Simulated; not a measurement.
## Magnetic starts on TiTe2 in the CdI2 structure

Aim: find out whether TiTe2 in the CdI2 structure keeps magnetic moments.

Calculated with an electronic-structure code; PBE with U = 2.4 eV on Ti d, ortho-atomic projectors; plane waves, U on orthogonalised atomic orbitals unless named otherwise, collinear spin, no spin–orbit coupling.

### Step 1. The starting structure

Symmetry: P-3m1, No. 164, trigonal system. Conventional cell: a = 3.714 Å, b = 3.714 Å, c = 6.219 Å, α = 90.00°, β = 90.00°, γ = 120.00°. Nearest to Ti lie 6 Te at 2.74 Å. Te has 3 Ti at 2.74 Å nearest. CdI2 prototype, lattice guessed from radii. Farther neighbours and most contacts between anions are not listed.

This cell was built for the study (CdI2 prototype, lattice guessed from radii), not taken from an experiment; the compound need not form in this structure.

The cell was relaxed beforehand under PBEsol with U = 3 eV on Ti d, ortho-atomic projectors, D3(BJ) dispersion, from parallel moments.

### Step 2. Which atoms carry moments

One run in the crystal's own cell, under PBE with U = 2.4 eV on Ti d, ortho-atomic projectors, shows which elements keep a moment. Transition or f elements with 0.3 μB or more enter the spin model; moments induced on other atoms do not.

Contents of input.yaml:

```yaml
crystal:
  lattice:
    - [3.714426536, 0.0, 0.0]
    - [-1.857213268, 3.216787741, 0.0]
    - [0.0, 0.0, 6.219434904]
  atoms:
    - { symbol: Ti, position: [0.0, 0.0, 0.0], spin: 1.0 }
    - { symbol: Te, position: [0.333333333, 0.666666667, 0.27374967] }
    - { symbol: Te, position: [0.666666667, 0.333333333, 0.72625033] }
magnetization:
  spin_polarized: true
kpoints:
  mp_grid: { grid: [8, 8, 4] }
hamiltonian:
  xc: pbe
  hubbard:
    sites: [{ species: Ti, l: d, u_eff: 2.4 }]
    projectors: ortho-atomic
scf:
  occupations: { method: fermi_dirac, width: 0.05 }
output:
  eigenvalues: true
```

On the command line:

```bash
> dft run input.yaml --threads 4 --pin off --max-ram 8192MiB --backend cpu --events-out ev --progress --plain --runs-dir out
```

Numbers of over 12 decimals in the logs are rounded to 6 here.

The log of the run:

```text
Engine: dft, aarch64-unknown-linux-gnu
Pseudopotentials: kind: paw
Pseudopotential: Ti, paw, valence charge 12, recommended cutoff 420 eV (normal), Ti.paw
Pseudopotential: Te, paw, valence charge 16, recommended cutoff 420 eV (normal), Te.paw
Functional definition: PBE
  parameter kappa = 0.804
  parameter beta = 0.066725
  exchange = pbe_x(kappa = kappa, mu = beta*pi^2/3)
  correlation = pbe_c(beta = beta)
Crystal: 3 atoms, lattice volume = 74.313 Å³
Basis set: ecut = 420 eV, 1449 PW (Γ)
Bands: 27, of which v1, the nominal top of the filled ones, is band 22 counted from 1 (21 counted from 0)
Symmetry: 12 space group operations
Space group: P-3m1 (ITA 164), of the structure as read, at distance tolerance 4.2e-5 Å
Magnetic group: BNS 164.85 (UNI 1315), of the structure as read, at distance tolerance 4.2e-5 Å
k-points: 35 of 256
Non-local potential: Ti, projectors of the file, l = 0: 3, l = 1: 2, l = 2: 3, l = 3: 1
Non-local potential: Te, projectors of the file, l = 0: 2, l = 1: 2, l = 2: 2, l = 3: 2
PAW form: soft (Blöchl's): semilocal exchange-correlation on the pseudo side does not see the compensation charge
PAW one-centre angular grid: Ti, 590 points (default); XC on 64 Gauss nodes
PAW one-centre angular grid: Te, 590 points (default); XC on 64 Gauss nodes
Initial density: superposition of atomic densities (chi_scale 0.1, normalization cell)
Starting moments: Σ|m| = 1 μB on 1 of 3 sites
Initial wavefunctions: pseudopotential atomic-orbital guess
Functional: x = pbe(κ = 0.804, μ = 0.219515), c = pbe(β = 0.066725)
iter 1 solved again at ethr=2.52e-3 eV; its pass at ethr=3.10e-3 eV (dr2=1.11e0 eV) is discarded
SCF iter   1: F=—  HF=-16459.165740 eV  |F-HF|=—  |Δ(HF+E_count)|=         —  Δρ=3.16e-2 (↑3.16e-2 ↓1.61e-2)  dr2=1.11e0  dr2_m=2.32e-1  M=0.296 μB ∫|m|=0.749 μB  β_m=0.30  ethr=2.52e-3  ⟨swp⟩=1.0  Hψ=10861  notcnv=0
preconditioner: auto → Kerker (q_TF=auto, 2.500 Å⁻¹)  [metal: Δε(μ)=0.054 eV  Ē_g=6.897 eV  σ=0.050 eV  W_gap=0.26  n_scr=22 (ndim 8)  ℏωp=17.2 eV  f_vac=0.000  D(μ)=1.28/eV (n_scr^D=2)]
spin=Collinear: Kerker preconditioning applied to the charge; magnetization (m = ρ↑ − ρ↓) channel mixes plain (no charge-response kernel on spin).
SCF iter   2: F=—  HF=-16459.165876 eV  |F-HF|=—  |Δ(HF+E_count)|=   1.36e-4  Δρ=1.72e-2 (↑1.72e-2 ↓1.49e-2)  dr2=7.56e-1  dr2_m=9.96e-2  M=0.326 μB ∫|m|=0.780 μB  β_m=0.30  ethr=2.52e-3  ⟨swp⟩=2.0  Hψ=2240  notcnv=0
SCF iter   3: F=—  HF=-16459.201978 eV  |F-HF|=—  |Δ(HF+E_count)|=   3.61e-2  Δρ=1.26e-2 (↑1.25e-2 ↓1.26e-2)  dr2=5.88e-1  dr2_m=5.73e-2  M=0.313 μB ∫|m|=0.753 μB  β_m=0.30  ethr=1.72e-3  ⟨swp⟩=1.5  Hψ=2065  notcnv=0
[...]
SCF iter  21: F=-16459.218109 eV  HF=-16459.218109 eV  |F-HF|=1.20e-8  |Δ(HF+E_count)|=   6.46e-8  Δρ=1.73e-6 (↑1.54e-6 ↓1.73e-6)  dr2=1.31e-8  dr2_m=8.58e-11  M=0.115 μB ∫|m|=0.219 μB  β_m=1.00  ethr=7.91e-12  ⟨swp⟩=1.4  Hψ=6287  notcnv=0
SCF iter  22: F=-16459.218109 eV  HF=-16459.218109 eV  |F-HF|=6.55e-11  |Δ(HF+E_count)|=  5.68e-10  Δρ=2.72e-7 (↑2.72e-7 ↓2.70e-7)  dr2=5.61e-11  dr2_m=3.65e-11  M=0.115 μB ∫|m|=0.219 μB  ethr=7.91e-12  ⟨swp⟩=1.0  Hψ=4852  notcnv=0
SCF 1 converged in 22 iterations: F = -16459.218109 eV  dr2 = 5.61e-11
[...]
Symmetry: 4 space group operations
k-points: 78 of 256
[...]
Starting moments: Σ|m| = 1 μB on 1 of 3 sites; this step starts from the density that it was given
[...]
spin=Collinear: Kerker preconditioning applied to the charge; magnetization (m = ρ↑ − ρ↓) channel mixes plain (no charge-response kernel on spin).
[...]
SCF 2 converged in 8 iterations: F = -16459.218109 eV  dr2 = 1.17e-11
an SCF from another whole filling of 1 corrected shell (1 electron), with 8 of the crystal's symmetry operations given up (78 k-points in place of 35), reached no lower state that the run goes on to. This is no proof of a minimum. Whole fillings of corrected shells: 1 of 1 tried, 0 with no close
SCF converged after 22 iterations
Magnetization: 0.1149 μB (22.0575 up, 21.9425 down)
Absolute magnetization: 0.2197 μB (∫|ρ↑−ρ↓|, with the PAW one-centre terms)
Spin contamination: 0.0048 ħ² per cell (⟨S²⟩ above its minimum at these occupations)
Per-site moments (μB) at R_I (Å): [(0.131473, 1.129507), (-0.017531, 1.129507), (-0.017531, 1.129507)]
Free energy (F): -16459.218109 eV
Harris-Foulkes:  -16459.218109 eV  (|F-HF|=6.55e-11)
Internal energy: -16459.210290 eV  (E = F + TS)
E sigma→0 (E₀):  -16459.214200 eV
Entropy (-TS):   -0.007819 eV (-2.606 meV/atom)
Fermi energy:    11.802559 eV
--- Per-component energies (eV) ---
  E_band       = -616.888986
  E_kinetic    = 635.903824
  E_local      = -3139.829023  (includes V_loc(G=0)·N_el)
  E_nonlocal   = -612.323197
  E_hartree    = 1880.972959
  E_xc         = -348.052106
  E_vxc        = -332.984781  (∫ρ·V_xc dr)
  E_hubbard    = 2.290628  (on-site DFT+U / exact-exchange correction)
  E_vhub       = 1.139879  (the Hubbard potential's part of the band-sum identity)
  E_paw        = -10372.364301  (= ΣΔE_a)
  E_vpaw       = -930.741670  (= ΣTr[D̂ρ^β])
  E_aug_tail   = -0.000235  (compensation charges beyond the density's cutoff)
  E_ewald      = -4505.808837
  E_smearing   = -0.007819  (= −TS)
  E_closure    = 0.000000  (closes the sum)
  Σ components = -16459.218109   (vs F -16459.218109, Δ=0.00e0)
--- Band table (eV; the first three rows and the last of 70) ---
  k-point 0 ↑: bands = [... 18 lower, 9.8090, 12.0754, 12.0754, 12.1762, 12.6175, 12.8106, 12.8106, 14.5652, ... 1 higher]
  k-point 1 ↑: bands = [... 18 lower, 9.8608, 10.7409, 12.0689, 12.0689, 12.5401, 12.5401, 12.8930, 14.9052, ... 1 higher]
  k-point 2 ↑: bands = [... 18 lower, 9.9173, 9.9173, 12.0706, 12.0706, 12.3060, 12.3060, 12.9545, 15.2155, ... 1 higher]
  k-point 34 ↓: bands = [... 18 lower, 8.2109, 8.2620, 9.7415, 10.0421, 12.6940, 13.1222, 13.2604, 14.3222, ... 1 higher]
Occupation matrices written to <dir>
```

It took 52 s on 4 threads of Arm Neoverse V1, shared host; peak memory 1 GiB.

Reading the cycles: dr2 is the Hartree energy of the density residual (eV), the measure of convergence; HF is the Harris–Foulkes estimate of the energy, which meets the free energy F at convergence.

Spin moment in the sphere by atom:

```
atom  spin moment in the sphere (μB)
 Ti1                           0.131
 Te2                          -0.018
 Te3                          -0.018
```

The run ends weakly magnetic; no element reaches 0.3 μB.

### Step 3. Parallel start

The parallel start is run again with a narrower occupation width, which is kinder to small moments.

Edit input.yaml of step 2 so:

```diff
@@ -19,3 +19,3 @@
 scf:
-  occupations: { method: fermi_dirac, width: 0.05 }
+  occupations: { method: fermi_dirac, width: 0.04 }
 output:
```

The log of the run:

```text
[...]
Crystal: 3 atoms, lattice volume = 74.313 Å³
Basis set: ecut = 420 eV, 1449 PW (Γ)
Bands: 27, of which v1, the nominal top of the filled ones, is band 22 counted from 1 (21 counted from 0)
Symmetry: 12 space group operations
[...]
k-points: 35 of 256
[...]
Starting moments: Σ|m| = 1 μB on 1 of 3 sites
[...]
SCF iter  22: F=-16459.216755 eV  HF=-16459.216755 eV  |F-HF|=2.18e-11  |Δ(HF+E_count)|=  1.06e-10  Δρ=1.22e-7 (↑1.22e-7 ↓9.77e-8)  dr2=1.29e-11  dr2_m=4.87e-12  M=0.131 μB ∫|m|=0.250 μB  ethr=3.38e-12  ⟨swp⟩=1.0  Hψ=4546  notcnv=0
SCF 1 converged in 22 iterations: F = -16459.216755 eV  dr2 = 1.29e-11
[...]
Symmetry: 4 space group operations
k-points: 78 of 256
[...]
SCF 2 converged in 9 iterations: F = -16459.216755 eV  dr2 = 5.09e-11
[...]
SCF converged after 22 iterations
Magnetization: 0.1310 μB (22.0655 up, 21.9345 down)
Absolute magnetization: 0.2507 μB (∫|ρ↑−ρ↓|, with the PAW one-centre terms)
[...]
Per-site moments (μB) at R_I (Å): [(0.149918, 1.129507), (-0.020018, 1.129507), (-0.020018, 1.129507)]
Free energy (F): -16459.216755 eV
[...]
Internal energy: -16459.212152 eV  (E = F + TS)
E sigma→0 (E₀):  -16459.214453 eV
Entropy (-TS):   -0.004603 eV (-1.534 meV/atom)
Fermi energy:    11.802166 eV
[...]
--- Band table (eV; the first three rows and the last of 70) ---
  k-point 0 ↑: bands = [... 18 lower, 9.8073, 12.0536, 12.0536, 12.1629, 12.6185, 12.8121, 12.8121, 14.5645, ... 1 higher]
  k-point 1 ↑: bands = [... 18 lower, 9.8590, 10.7381, 12.0474, 12.0474, 12.5415, 12.5415, 12.8829, 14.9047, ... 1 higher]
  k-point 2 ↑: bands = [... 18 lower, 9.9153, 9.9153, 12.0489, 12.0489, 12.3077, 12.3077, 12.9426, 15.2149, ... 1 higher]
  k-point 34 ↓: bands = [... 18 lower, 8.2117, 8.2640, 9.7451, 10.0448, 12.7101, 13.1403, 13.2768, 14.3270, ... 1 higher]
Occupation matrices written to <dir>
```

The job ended after 50 s (4 threads; peak memory 1 GiB).

Spin moment in the sphere by atom:

```
atom  spin moment in the sphere (μB)
 Ti1                           0.150
 Te2                          -0.020
 Te3                          -0.020
```

The run ends weakly magnetic.

### Step 4. Compensated q=(0,0,1/2) +− start

Some crystals lose a parallel moment but keep an opposed one, so this pattern is tried.

input.yaml, the sections that differ from step 3:

```yaml
crystal:
  lattice:
    - [3.714426536, 0.0, 0.0]
    - [-1.857213268, 3.216787741, 0.0]
    - [0.0, 0.0, 12.438869808]
  atoms:
    - { symbol: Ti, position: [0.0, 0.0, 0.0], spin: 1.0 }
    - { symbol: Ti, position: [0.0, 0.0, 0.5], spin: -1.0 }
    - { symbol: Te, position: [0.333333333, 0.666666667, 0.136874835] }
    - { symbol: Te, position: [0.333333333, 0.666666667, 0.636874835] }
    - { symbol: Te, position: [0.666666667, 0.333333333, 0.363125165] }
    - { symbol: Te, position: [0.666666667, 0.333333333, 0.863125165] }
kpoints:
  mp_grid: { grid: [8, 8, 2] }
output:
  eigenvalues: true
  write_density: true
  write_potential: true
  elf: true
  volumetric_format: npy
# magnetization, hamiltonian, scf: as in step 3
```

The log of the run:

```text
[...]
Crystal: 6 atoms, lattice volume = 148.626 Å³
Basis set: ecut = 420 eV, 2921 PW (Γ)
Bands: 54, of which v1, the nominal top of the filled ones, is band 44 counted from 1 (43 counted from 0)
Symmetry: 12 space group operations
[...]
k-points: 20 of 128
[...]
Starting moments: Σ|m| = 2 μB on 2 of 6 sites
[...]
k-point 1 ↑: bands = [... 40 lower, 12.0438, 12.0438, 12.3986, 12.3986, 12.5157, 12.5157, 12.5551, 12.5551, ... 6 higher]
  k-point 2 ↑: bands = [... 40 lower, 11.0140, 11.4968, 11.6981, 12.1225, 12.2025, 12.4356, 12.8813, 12.9043, ... 6 higher]
  k-point 19 ↓: bands = [... 40 lower, 9.4014, 9.4171, 9.6832, 9.6839, 12.6438, 12.8514, 13.0072, 13.0394, ... 6 higher]
Occupation matrices written to <dir>
[key lines of the parts left out:]
SCF converged after 22 iterations
Magnetization: 0.0000 μB (44.0000 up, 44.0000 down)
Free energy (F): -32918.434939 eV
Fermi energy:    11.792797 eV
```

The job ended after 6.7 s (4 threads; peak memory 0.71 GiB; 25 s of CPU time).

Spin moment in the sphere by atom:

```
atom  spin moment in the sphere (μB)
 Ti1                           0.163
 Ti2                          -0.163
 Te3                          -0.020
 Te4                           0.020
 Te5                           0.020
 Te6                          -0.020
```

The run ends antiferromagnetic.

### Step 5. Compensated q=(0,1/2,1/2) +− start

Some crystals lose a parallel moment but keep an opposed one, so this pattern is tried.

This run holds the same structure in another cell (b 3.714 → 7.429 Å, c 12.439 → 7.244 Å, α 90.0 → 59.2°, β 90.0 → 104.9°).

input.yaml, the sections that differ from step 4:

```yaml
crystal:
  lattice:
    - [3.714426536, 0.0, 0.0]
    - [-3.714426536, 6.433575482, 0.0]
    - [-1.857213268, 3.216787741, 6.219434904]
  atoms:
    - { symbol: Ti, position: [0.0, 0.0, 0.0], spin: 1.0 }
    - { symbol: Ti, position: [0.0, 0.5, 0.0], spin: -1.0 }
    - { symbol: Te, position: [0.333333333, 0.1964584985, 0.27374967] }
    - { symbol: Te, position: [0.333333333, 0.6964584985, 0.27374967] }
    - { symbol: Te, position: [0.666666667, 0.8035415015, 0.72625033] }
    - { symbol: Te, position: [0.666666667, 0.3035415015, 0.72625033] }
kpoints:
  mp_grid: { grid: [10, 5, 10] }
output:
  eigenvalues: true
# magnetization, hamiltonian, scf: as in step 4
```

The log of the run:

```text
[...]
Crystal: 6 atoms, lattice volume = 148.626 Å³
Basis set: ecut = 420 eV, 2897 PW (Γ)
Bands: 54, of which v1, the nominal top of the filled ones, is band 44 counted from 1 (43 counted from 0)
Symmetry: 4 space group operations
[...]
k-points: 141 of 500
[...]
Starting moments: Σ|m| = 2 μB on 2 of 6 sites
[...]
k-point 1 ↑: bands = [... 40 lower, 10.9869, 11.6379, 11.8823, 12.2288, 12.2288, 12.7441, 12.7441, 12.7853, ... 6 higher]
  k-point 2 ↑: bands = [... 40 lower, 10.8032, 11.1724, 11.7430, 12.2241, 12.2241, 12.6095, 12.6095, 12.9258, ... 6 higher]
  k-point 140 ↓: bands = [... 40 lower, 9.3595, 9.4571, 9.8894, 10.1373, 12.5291, 12.7381, 12.8427, 13.2064, ... 6 higher]
Occupation matrices written to <dir>
[key lines of the parts left out:]
SCF converged after 33 iterations
Magnetization: 0.0000 μB (44.0000 up, 44.0000 down)
Free energy (F): -32918.418846 eV
Fermi energy:    11.826689 eV
```

Elapsed: 2.2 min, on 4 threads; peak memory 2.5 GiB.

No atom keeps a moment above 0.05 μB.

The run ends non-magnetic.

### Step 6. Outcome

```json
{"start “parallel +”": "weakly magnetic, largest moment 0.15 μB, 0.3 meV an atom", "start “compensated q=(0,0,1/2) +−”": "antiferromagnetic, largest moment 0.163 μB, 0.0 meV an atom", "start “compensated q=(0,1/2,1/2) +−”": "non-magnetic, largest moment 0 μB, 3.2 meV an atom"}
```

What this shows: TiTe2 in the CdI2 structure kept no moment of 0.3 μB in the first parallel run. Of the further starts the lowest ends antiferromagnetic, with moments up to 0.16 μB. Moments of this size hang on the mesh and the occupation width. Energies are taken at zero occupation width, and those of different cells carry their own mesh errors. The cell was built from a prototype and relaxed; a distortion that needs a larger cell, or another structure that the compound may prefer, is not captured.

[Logs and program files are shortened in this print: banners, set-up blocks, solver, clock and traceback lines can be left out without a mark of their own.]

[Logs are printed without paths, hosts, clocks, repeated set-up lines and the standing remarks that a program may print on its own settings, such as how far it seeks lower states.]

[Hosts, paths, dates, database ids (printed as entryN), source tags and the programs' standing remarks are cut or masked in the printed files.]

[Where a cell is said to come from a database of computed structures, the database is the Materials Project.]
